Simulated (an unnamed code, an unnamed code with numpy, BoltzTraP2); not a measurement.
**What limits the mobility in Ba2TeSe (invented, alpha-NaFeO2 type)**

Wanted: Fröhlich constants, polaron energies and a first estimate of mobilities in Ba2TeSe (invented, alpha-NaFeO2 type). The cell was relaxed beforehand at this level; its volume lies 6.3 % under that of the starting entry.

Program: the unnamed code. Level of theory: DFT PBEsol, scalar-relativistic, plane waves, PAW. Results are calculated unless marked as measured.

This is a report of a sequence of runs, with most program output left out.

## 1. The structure

The structure is trigonal, space group R-3m (No. 166). Conventional cell: a = 4.761 Å, b = 4.761 Å, c = 23.423 Å, α = 90.00°, β = 90.00°, γ = 120.00°. Nearest to Se lie 6 Ba at 3.31 Å. Te has 6 Ba at 3.44 Å nearest. Nearest to Ba lie 3 Se at 3.31 Å and 3 Te at 3.44 Å. Farther neighbours and most contacts between anions are not listed.

## 2. Tighter thresholds

The runs that follow take small differences, which need a base closer to rest than an ordinary relaxation gives.

The input, input.yaml:

```yaml
crystal:
  lattice:
    - [2.3804877576, 1.3743750841, 7.8076959389]
    - [-2.3804877576, 1.3743750841, 7.8076959389]
    - [0.0, -2.7487506588, 7.8076958525]
  atoms:
    - { symbol: Se, position: [1.0, 0.0, 0.0] }
    - { symbol: Te, position: [0.5, 0.5, 0.5] }
    - { symbol: Ba, position: [0.2549509696, 0.2549509696, 0.2549509696] }
    - { symbol: Ba, position: [0.7450490304, 0.7450490304, 0.7450490304] }
kpoints:
  mp_grid: { grid: [9, 9, 9] }
hamiltonian:
  xc: pbesol
scf:
  occupations: { method: fixed }
output:
  forces: true
  stress: true
  eigenvalues: true
relax:
  adjacent_minimum: "off"
  f_tol: 0.001
  max_steps: 60
  cell: { stress_tol: 0.01 }
```

Launch:

```
$ dft run input.yaml --threads 2 --pin off --max-ram 5120MiB --backend cpu --events-out ev --progress --plain --runs-dir out
```

Elapsed: 9.5 s, on 2 threads of AMD EPYC 9R45, shared host; peak memory 0.73 GiB; 19 s of CPU time.

Little changed from the start: no atom moved by 0.005 Å and no cell edge by 0.1 %.

Numbers from this step:

```yaml
free_energy: -24058.6260 eV
pressure: -0.001748 GPa
energy_per_atom: -6014.6565 eV
volume_per_atom: 38.32 Å³
vbm_k: 0, 0, 0
cbm_k: 0.1111, -0.4444, -0.4444
gap_on_the_ground_state_mesh: 1.546 eV
direct_gap_on_the_ground_state_mesh: 1.861 eV
```

## 3. Curvature at the band edges

The curvature is taken from levels at small steps around each extremum, in 13 directions and at two step lengths.

The input, input.yaml:

```yaml
crystal:
  lattice:
    - [2.3804877576, 1.3743750841, 7.8076959389]
    - [-2.3804877576, 1.3743750841, 7.8076959389]
    - [0.0, -2.7487506589, 7.8076958525]
  atoms:
    - { symbol: Se, position: [1.0, 0.0, 0.0] }
    - { symbol: Te, position: [0.5, 0.5, 0.5] }
    - { symbol: Ba, position: [0.2549509696, 0.2549509696, 0.2549509696] }
    - { symbol: Ba, position: [0.7450490304, 0.7450490304, 0.7450490304] }
kpoints:
  mp_grid: { grid: [9, 9, 9] }
hamiltonian:
  xc: pbesol
scf:
  occupations: { method: gaussian, width: 0.01 }
  n_extra_bands: 10
output:
  eigenvalues: true
  eigenstates:
    kpoints:
      - [0.0, -0.5, -0.5]
      - [0.003030931, -0.503030931, -0.5]
      - [0.001749909, -0.498250091, -0.503499818]
      - [0.009941067, -0.490058933, -0.490058933]
      - [0.003380564, -0.50090582, -0.502474745]
      - [0.00090582, -0.503380564, -0.497525255]
      - [0.009172588, -0.495113796, -0.492970604]
      - [-0.004886204, -0.509172588, -0.507029396]
      [... 151 more points cut here ...]
checkpoint:
  read: start.run
  write: ck
  compress: false
  write_wavefunctions: false
  write_every: 100000
```

It took 9.6 s on 2 threads; peak memory 0.74 GiB.

This step gave:

```yaml
gap: 1.515 eV
gap_on_the_ground_state_mesh: 1.547 eV
least_direct_gap_at_the_extrema: 1.830 eV
```

Principal masses from central differences at 0.008 and 0.03 1/Å; none where several bands meet, where no mass tensor could be fitted or where the gap at the point is too small for a parabola; further search points (duplicates, points on the flank of a listed extremum, points without a mass tensor) are left out. Band extrema:

| band | point | k1 | k2 | k3 | valleys in the zone | degeneracy | E - E_VBM (eV) | direct gap there (eV) | m1 (m_e) | m2 (m_e) | m3 (m_e) | DOS mass of one valley (m_e) | conductivity mass (m_e) | non-parabolicity (1/eV) |
| --- | --- | --- | --- | --- | --- | --- | --- | --- | --- | --- | --- | --- | --- | --- |
| conduction | F | 0 | -0.5 | -0.5 | 3 | 1 | 1.515 | 1.83 | 0.27 | 0.282 | 1.31 | 0.463 | 0.374 | - |
| valence | Γ | 0 | 0 | 0 | 1 | 2 | 0 | 2.796 | - | - | - | - | - | - |

The refined gap is 1.515 eV, 31 meV under the value on the ground-state mesh, which misses an extremum. Spin–orbit coupling is left out, and with these heavy atoms it can move the edges and change the masses.

## 4. Deformation potentials

Levels of different cells share no zero. Differences between bands need none; single edges are taken against a deep semicore band.

This step: DFT PBEsol, scalar-relativistic, plane waves, PAW (unnamed code with numpy post-processing).

Numbers from this step:

```yaml
modulus_for_uniform_scaling_voigt: 35.8 GPa
conduction_volume_potential: 1.521 eV, from the deepest semicore band
valence_volume_potential: -0.634 eV, from the deepest semicore band
longitudinal_constants: 60.8, 60.8, 53.3 GPa, along x, y and z of the run's Cartesian frame, ions relaxed
effective_acoustic_potentials: 1.6, 1.84 eV, electrons and holes, as the scattering model takes them: the volume part, with a shear part where a uniaxial potential or b and d were obtained; below cubic symmetry the r.m.s. over the strain directions that were run, each counted once
bulk_modulus: 35.8 GPa
volume_deformation_potential_of_the_gap: 2.155 eV, dE_gap/dlnV
pressure_coefficient_of_the_gap: -60.2 meV/GPa
```

Central differences at +-0.005; hydro per unit volume strain; mean over a degenerate set; potential at the nuclei: smooth potential under a Gaussian of 0.2 Å, mean over atoms; neither reference gives absolute potentials. Deformation, by row:

| strain | band | point | kx (Å⁻¹) | ky (Å⁻¹) | kz (Å⁻¹) | dE/d(strain), from the electrostatic potential at the nuclei (eV) | the same from the deepest semicore band (eV) | lowest branch less the mean (eV) | highest branch less the mean (eV) |
| --- | --- | --- | --- | --- | --- | --- | --- | --- | --- |
| hydro | conduction | F | 0.66 | 0.381 | -0.268 | - | 1.521 | - | - |
| hydro | valence | Γ | 0 | 0 | 0 | - | -0.634 | 0 | 0 |
| xx | conduction | F | 0.66 | 0.381 | -0.268 | - | 1.418 | - | - |
| xx | conduction | F | 0 | -0.762 | -0.268 | - | 1.204 | - | - |
| xx | valence | Γ | 0 | 0 | 0 | - | -1.598 | -1.655 | 1.655 |
| zz | conduction | F | 0.66 | 0.381 | -0.268 | - | 1.822 | - | - |
| zz | valence | Γ | 0 | 0 | 0 | - | 1.215 | 0 | 0 |

One per cent more volume, by uniform scaling, moves the gap of 1.52 eV by +22 meV.

## 5. Zone-centre phonons and dielectric response

The response to fields and displacements at Γ gives ε∞, the Born charges and the optical modes.

This step: DFT PBEsol, scalar-relativistic, plane waves, PAW (unnamed code).

input.yaml, the sections that differ from step 3:

```yaml
scf:
  occupations: { method: fixed }
output:
  eigenvalues: true
phonons:
  method: dfpt
  dielectric: true
  rigid_motions: translations
# crystal, kpoints, hamiltonian: as in step 3
# checkpoint: removed
```

Elapsed: 8.8 min, on 2 threads; peak memory 4.7 GiB.

Numbers from this step:

- point group: -3m
- gap on the ground-state mesh: 1.546 eV

ε∞:

```
5.96 0.00 0.00
0.00 5.96 0.00
0.00 0.00 5.92
```

ε₀ (ions relaxed, fixed cell):

```
13.51  0.00  0.00
 0.00 13.51  0.00
 0.00  0.00 13.32
```

Born charge (rows field, columns displacement) (e), principal values of the symmetric part by kind of site:

| atom | atoms with these values | low | middle | high | mean |
| --- | --- | --- | --- | --- | --- |
| Se1 | 1 | -2.69 | -2.69 | -2.69 | -2.69 |
| Te2 | 1 | -2.52 | -2.49 | -2.49 | -2.50 |
| Ba3 | 2 | 2.59 | 2.59 | 2.60 | 2.59 |

In full for Se1:

```
-2.69  0.00  0.00
 0.00 -2.69  0.00
 0.00  0.00 -2.69
```

Transverse modes. Lines of the infrared spectrum (strongest = 100):

| position (cm⁻¹) | label | IR intensity ((D/A)^2/amu), degenerate modes summed, relative |
| --- | --- | --- |
| 72 | Eg | 0.0 |
| 89 | Eu | 12 |
| 101 | A2u | 51 |
| 102 | Eu | 100 |
| 116 | A2u | 5.7 |
| 120 | A1g | 0.0 |

No LO-TO term; unit eigenvectors of the mass-weighted matrix. The modes at Γ (shares of kinetic energy by element, %):

| mode | frequency (cm⁻¹) | symmetry | Se % | Te % | Ba % |
| --- | --- | --- | --- | --- | --- |
| 1 | 0.0 | - | 16 | 27 | 57 |
| 2 | 0.0 | - | 16 | 27 | 57 |
| 3 | 0.0 | - | 16 | 27 | 57 |
| 4 | 72.0 | Eg | 0 | 0 | 100 |
| 5 | 72.0 | Eg | 0 | 0 | 100 |
| 6 | 88.8 | Eu | 18 | 70 | 12 |
| 7 | 88.8 | Eu | 18 | 70 | 12 |
| 8 | 100.7 | A2u | 14 | 44 | 42 |
| 9 | 102.5 | Eu | 65 | 3 | 31 |
| 10 | 102.5 | Eu | 65 | 3 | 31 |
| 11 | 115.5 | A2u | 70 | 30 | 1 |
| 12 | 120.1 | A1g | 0 | 0 | 100 |

Displacements in mode 4 (72.0 cm⁻¹), the largest set to 1:
```
Se1  0.00  0.00  0.00
Te2  0.00  0.00  0.00
Ba3 -0.11  1.00  0.00
Ba4  0.11 -1.00  0.00
```

Displacements in mode 12 (120.1 cm⁻¹), the largest set to 1:
```
Se1  0.00  0.00  0.00
Te2  0.00  0.00  0.00
Ba3  0.00  0.00  1.00
Ba4  0.00  0.00 -1.00
```

The ions raise the dielectric constant from 5.94 to 13.4, as means over the axes. At Γ itself the modes leave out the LO-TO term; with it the longitudinal polar modes lie above their transverse partners.

## 6. Polaron and mobility models

The masses and dielectric data now enter closed formulas: Feynman's polaron for polar coupling, and, with the potentials and the stiffness, relaxation times for acoustic, polar and impurity scattering.

This step: DFT PBEsol, scalar-relativistic, plane waves, PAW (unnamed code with numpy post-processing).

Numbers from this step:

| Property | Result |
| --- | --- |
| electron hydrogenic level | 28.2 meV, effective-mass donor or acceptor, conductivity mass and static constant |
| electron bohr radius | 19 Å |
| Fröhlich estimate of the gap shift | -73.1 meV, zero-point, weak-coupling estimate |

Parabolic valleys; elastic rates added, polar scattering with in-scattering (Rode's ladder). Electrons at 300 K, model:

| n = N_ionised (cm^-3) | mobility (cm²/Vs) | \|S\| (uV/K) | conductivity (S/cm) | power factor (uW/cm K²) |
| --- | --- | --- | --- | --- |
| 1.00e15 | 65.3 | 1094 | 0.0105 | 0.0125 |
| 1.00e16 | 65.2 | 896 | 0.104 | 0.0838 |
| 1.00e17 | 64.1 | 699 | 1.03 | 0.503 |
| 1.00e18 | 60.6 | 507 | 9.71 | 2.5 |
| 1.00e19 | 56.2 | 316 | 90 | 8.96 |
| 1.00e20 | 59.6 | 137 | 954 | 18 |

Parabolic valleys; elastic rates added, polar scattering with in-scattering (Rode's ladder). Holes at 300 K, model:

| n = N_ionised (cm^-3) | mobility (cm²/Vs) | \|S\| (uV/K) | conductivity (S/cm) | power factor (uW/cm K²) |
| --- | --- | --- | --- | --- |
| 1.00e15 | 27.9 | 1119 | 0.00447 | 0.0056 |
| 1.00e16 | 27.9 | 920 | 0.0446 | 0.0378 |
| 1.00e17 | 27.5 | 723 | 0.441 | 0.231 |
| 1.00e18 | 26.3 | 530 | 4.22 | 1.18 |
| 1.00e19 | 24.3 | 339 | 38.9 | 4.49 |
| 1.00e20 | 25 | 158 | 401 | 9.98 |

Isotropic Froehlich model, one effective LO mode; binding, v, w, mass and radius near 0 K, while the mobility takes v and w at 300 K. Polarons, by row:

| carrier | Froehlich alpha | alpha hw (meV) | Feynman binding energy (meV) | v | w | model mass v²/w² (band masses) | radius (Å) | Hellwarth mobility at 300 K (cm²/Vs) |
| --- | --- | --- | --- | --- | --- | --- | --- | --- |
| electron | 1.72 | 32.3 | 33.2 | 3.16 | 2.71 | 1.35 | 39.9 | 47.6 |
| hole | 2.16 | 40.8 | 42.2 | 3.23 | 2.64 | 1.49 | 27.9 | 18.9 |

300 K, model. The mobility by carriers; values in cm²/Vs:

| carriers (cm^-3) | electron, mobility | hole, mobility |
| --- | --- | --- |
| 1.0e15 | 65.3 | 27.9 |
| 1.0e16 | 65.2 | 27.9 |
| 1.0e17 | 64.1 | 27.5 |
| 1.0e18 | 60.6 | 26.3 |
| 1.0e19 | 56.2 | 24.3 |
| 1.0e20 | 59.6 | 25 |

Models at n = N_ionised = 1e16 cm^-3; no intervalley or optical deformation scattering. Electron mobility against temperature; values in cm²/Vs:

| temperature (K) | Hellwarth polaron | acoustic | polar optical | impurity | total |
| --- | --- | --- | --- | --- | --- |
| 100 | 140 | 61300 | 362 | 18600 | 334 |
| 150 | 82.3 | 33400 | 149 | 30000 | 145 |
| 200 | 63.2 | 21700 | 97.7 | 42500 | 96.2 |
| 300 | 47.6 | 11800 | 65.8 | 70100 | 65.2 |
| 400 | 40.4 | 7670 | 54 | 1.0e5 | 53.5 |
| 500 | 36 | 5490 | 47.5 | 1.3e5 | 46.9 |
| 700 | 30.7 | 3310 | 39.8 | 2.1e5 | 39.1 |

Models at n = N_ionised = 1e16 cm^-3; no intervalley or optical deformation scattering. Hole mobility against temperature; values in cm²/Vs:

| temperature (K) | Hellwarth polaron | acoustic | polar optical | impurity | total |
| --- | --- | --- | --- | --- | --- |
| 100 | 53.7 | 12500 | 156 | 11800 | 146 |
| 150 | 31.9 | 6800 | 64.2 | 19100 | 62.5 |
| 200 | 24.7 | 4410 | 42 | 27200 | 41.3 |
| 300 | 18.9 | 2400 | 28.3 | 45200 | 27.9 |
| 400 | 16.2 | 1560 | 23.3 | 65100 | 22.8 |
| 500 | 14.5 | 1120 | 20.4 | 86700 | 19.9 |
| 700 | 12.5 | 674 | 17.1 | 1.3e5 | 16.5 |

Formulas: α = (e²/4πε₀ħ)(1/ε∞ − 1/ε₀)√(m/2ħω) with the density-of-states mass of one valley; Feynman's variational v and w at temperature (Ōsaka), with Hellwarth's mobility on the conductivity mass; acoustic rate ∝ D² kT g(E)/C; Brooks–Herring impurities; elastic rates added at each energy, and the polar term solved with its in-scattering on Rode's ladder of energies E ± ħω; hydrogenic level 13.6 eV · m/ε₀² on the conductivity mass. The relaxation-time rows were computed again from the same inputs, since a first pass had left out the in-scattering and read low.

The models took:

| Item | Value |
| --- | --- |
| masses from | DFT PBEsol, scalar-relativistic, plane waves, PAW  |
| coupling from | DFT PBEsol, scalar-relativistic, plane waves, PAW  |
| ε∞ | 5.945  |
| ε static | 13.44  |
| LO energy | 18.84 meV, effective (Hellwarth-Biaggio B) |
| longitudinal modulus | 58.3 GPa |
| potential reference | deepest semicore band  |
| electron DOS mass | 0.463 m_e, one valley and band |
| electron conductivity mass | 0.374 m_e |
| electron valleys or bands | 3  |
| electron deformation potential | 1.6 eV (0.5 at least) |
| hole DOS mass | 0.737 m_e, one valley and band |
| hole conductivity mass | 0.692 m_e |
| hole valleys or bands | 2  |
| hole deformation potential | 1.84 eV (0.5 at least) |

## 7. Results

```
electron polaron                           : α = 1.72, binding 33.2 meV, Hellwarth mobility (polar modes) 47.6 cm²/Vs at 300 K
hole polaron                               : α = 2.16, binding 42.2 meV, Hellwarth mobility (polar modes) 18.9 cm²/Vs at 300 K
electron mobility, model, 300 K, 1e17 cm⁻³ : 64.1 cm²/Vs
hole mobility, model, 300 K, 1e17 cm⁻³     : 27.5 cm²/Vs
electron hydrogenic level                  : 28.2 meV, effective-mass donor or acceptor, conductivity mass and static constant
electron bohr radius                       : 19 Å
Fröhlich estimate of the gap shift         : -73.1 meV, zero-point, weak-coupling estimate
```

In words: The relaxation-time mobilities include in-scattering, computed again from the inputs after a first pass without it. Both carriers couple with intermediate strength, and form large polarons of raised mass. The continuum model cannot tell whether a carrier traps itself on a few atoms, as holes do in many halides and oxides. Two models stand side by side: the polaron model dresses the carrier and counts polar modes alone, while the relaxation-time model keeps the bare mass and adds acoustic and impurity scattering, so their mobilities need not agree. Hellwarth's formula also reads low where kT is well under the phonon energy, by about 3kT/2ħω. For electrons at 300 K and 1e16 cm⁻³ the polar optical scattering limits the model's mobility. For holes at 300 K and 1e16 cm⁻³ the polar optical scattering limits the model's mobility. The masses differ strongly by direction, which one averaged mobility hides. These are closed-form models on parabolic, isotropic bands, good for trends. They leave out intervalley, optical deformation and piezoelectric scattering, so where polar coupling is weak the mobilities can be several times too high, for holes up to ten times. Semilocal functionals usually give gaps that are too small, and light masses that are too light along with them. Spin–orbit coupling is left out, which can shift and split bands of the heavier elements. The structure was built on a prototype and is not known to exist; its stability against other structures was not tested.

[Launcher and loader lines and one remark on files are left out of these logs.]

[Logs are printed without paths, hosts, clocks, repeated set-up lines and the standing remarks that a program may print on its own settings, such as how far it seeks lower states.]

[Hosts, paths, dates, database ids (printed as entryN), source tags and the programs' standing remarks are cut or masked in the printed files.]
